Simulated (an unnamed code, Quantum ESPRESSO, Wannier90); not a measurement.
# straight Pt chain, spacing 2.40 Å: Wannier functions and conductance, part 2 of 6

Aim: a Wannier model and the conductance steps that follow from it, for this wire: straight Pt chain, spacing 2.40 Å.

Quantum ESPRESSO 7.5 and Wannier90 3.1.0; plane-wave DFT, PBE, GBRV ultrasoft pseudopotentials; cross-check by the unnamed code with PAW datasets.

So far. Step 2 (Ground state): The run needed 11 iterations to bring the estimated error under 1e-07 Ry.

### 6. Localisation, bands and conductance, with dis_win_max − E_F = 9.0

Level of this step: maximally localised Wannier functions and ballistic conductance; plane-wave DFT, PBE, GBRV ultrasoft pseudopotentials (Wannier90).

wan_try.win reads:

```
num_wann = 9
num_bands = 37
num_iter = 200
num_print_cycles = 20
conv_tol = 1e-8
conv_window = 5
guiding_centres = true
dis_num_iter = 1500
dis_conv_tol = 1e-8
dis_win_min = -14.4027
dis_win_max = 5.5973
dis_froz_max = -1.9027
search_shells = 120
fermi_energy = -3.4027

transport = true
transport_mode = bulk
one_dim_axis = z
dist_cutoff = 19.1
dist_cutoff_mode = one_dim
tran_win_min = -4.0
tran_win_max = 2.0
tran_energy_step = 0.02

bands_plot = true
bands_num_points = 96
begin kpoint_path
G 0.0 0.0 0.0 Z 0.0 0.0 0.5
end kpoint_path

begin projections
Pt:s;p;d
end projections

begin unit_cell_cart
ang
  8.0000000000 0.0000000000 0.0000000000
  0.0000000000 8.0000000000 0.0000000000
  0.0000000000 0.0000000000 2.4000000000
end unit_cell_cart

begin atoms_frac
  Pt 0.0000000000 0.0000000000 0.0000000000
end atoms_frac

mp_grid = 1 1 16
begin kpoints
  0.0 0.0 0.0000000000
  0.0 0.0 0.0625000000
  0.0 0.0 0.1250000000
  0.0 0.0 0.1875000000
  0.0 0.0 0.2500000000
  0.0 0.0 0.3125000000
  0.0 0.0 0.3750000000
  0.0 0.0 0.4375000000
  0.0 0.0 0.5000000000
  0.0 0.0 0.5625000000
  0.0 0.0 0.6250000000
  0.0 0.0 0.6875000000
  0.0 0.0 0.7500000000
  0.0 0.0 0.8125000000
  0.0 0.0 0.8750000000
  0.0 0.0 0.9375000000
end kpoints
```

Launch:

```
$ OMP_NUM_THREADS=1 wannier90.x wan_try > wan_try.run.log
```

Log:

```text
+---------------------------------------------------+
             |                                                   |
             |                   WANNIER90                       |
             |                                                   |
             +---------------------------------------------------+
             |                                                   |
             |        Welcome to the Maximally-Localized         |
             |        Generalized Wannier Functions code         |
[...]
|  Wannier90 Developer Group:                       |
             |    Giovanni Pizzi    (EPFL)                       |
             |    Valerio Vitale    (Cambridge)                  |
             |    David Vanderbilt  (Rutgers University)         |
             |    Nicola Marzari    (EPFL)                       |
             |    Ivo Souza         (Universidad del Pais Vasco) |
             |    Arash A. Mostofi  (Imperial College London)    |
             |    Jonathan R. Yates (University of Oxford)       |
[...]
|  For the full list of Wannier90 3.x authors,      |
             |  please check the code documentation and the      |
             |  README on the GitHub page of the code            |
[...]
|  Please cite                                      |
[...]
|  [ref] "Wannier90 as a community code:            |
             |        new features and applications",            |
             |        G. Pizzi et al., J. Phys. Cond. Matt. 32,  |
             |        165902 (2020).                             |
[...]
|  in any publications arising from the use of      |
             |  this code. For the method please cite            |
[...]
|  [ref] "Maximally Localized Generalised Wannier   |
             |         Functions for Composite Energy Bands"     |
             |         N. Marzari and D. Vanderbilt              |
             |         Phys. Rev. B 56 12847 (1997)              |
[...]
|  [ref] "Maximally Localized Wannier Functions     |
             |         for Entangled Energy Bands"               |
             |         I. Souza, N. Marzari and D. Vanderbilt    |
             |         Phys. Rev. B 65 035109 (2001)             |
[...]
| Copyright (c) 1996-2020                           |
             |        The Wannier90 Developer Group and          |
             |        individual contributors                    |
[...]
|      Release: 3.1.0        5th March    2020      |
[...]
| This program is free software; you can            |
[...]
|                        Shell   # Nearest-Neighbours                        |
 |                        -----   --------------------                        |
 |                          1               2                                 |
 |                          5               4                                 |
[...]
| Completeness relation is fully satisfied [Eq. (B1), PRB 56, 12847 (1997)]  |
[...]
|                  b_k Vectors (Ang^-1) and Weights (Ang^2)                  |
 |                  ----------------------------------------                  |
 |            No.         b_k(x)      b_k(y)      b_k(z)        w_b           |
 |            ---        --------------------------------     --------        |
 |             1         0.000000    0.000000    0.163625    18.675521        |
 |             2         0.000000    0.000000   -0.163625    18.675521        |
 |             3         0.785398    0.000000    0.000000     0.810569        |
 |             4         0.000000    0.785398    0.000000     0.810569        |
 |             5         0.000000   -0.785398    0.000000     0.810569        |
 |             6        -0.785398    0.000000    0.000000     0.810569        |
[...]
|                           b_k Directions (Ang^-1)                          |
 |                           -----------------------                          |
 |            No.           x           y           z                         |
 |            ---        --------------------------------                     |
 |             1         0.000000    0.000000    0.163625                     |
 |             2         0.785398    0.000000    0.000000                     |
 |             3         0.000000    0.785398    0.000000                     |
[...]
 *============================================================================*

 Starting a new Wannier90 calculation ...

 Reading overlaps from wan_try.mmn

 Reading projections from wan_try.amn

 *------------------------------- DISENTANGLE --------------------------------*
 +----------------------------------------------------------------------------+
 |                              Energy  Windows                               |
 |                              ---------------                               |
 |                   Outer:  -14.40270  to    5.59730  (eV)                   |
 |                   Inner:  -14.40270  to   -1.90270  (eV)                   |
 +----------------------------------------------------------------------------+
 Error at k-point    7 ndimwin  8 num_wann  9
 Exiting.......
 dis_windows: Energy window contains fewer states than number of target WFs
[the rest left out]
[key lines of the parts left out:]
|  Fermi energy (eV)                         :            -3.403             |
```

The program refused the input before any cycle.

The fault put into the input: an outer window with fewer states than Wannier functions at some k (dis_win_max − E_F = 9.0).

The outer window must hold at least num_wann states at every k: widen it, with enough bands computed to fill it.

(Continued in part 3 of 6.)

[Logs are printed without paths, hosts, clocks, repeated set-up lines and the standing remarks that a program may print on its own settings, such as how far it seeks lower states.]

[Hosts, paths, dates, database ids (printed as entryN), source tags and the programs' standing remarks are cut or masked in the printed files.]

[Maps of the electrostatic potential energy from the unnamed code leave out the sawtooth potential of an applied field or a dipole correction, so their vacuum need not be flat; planar profiles and work functions include it.]
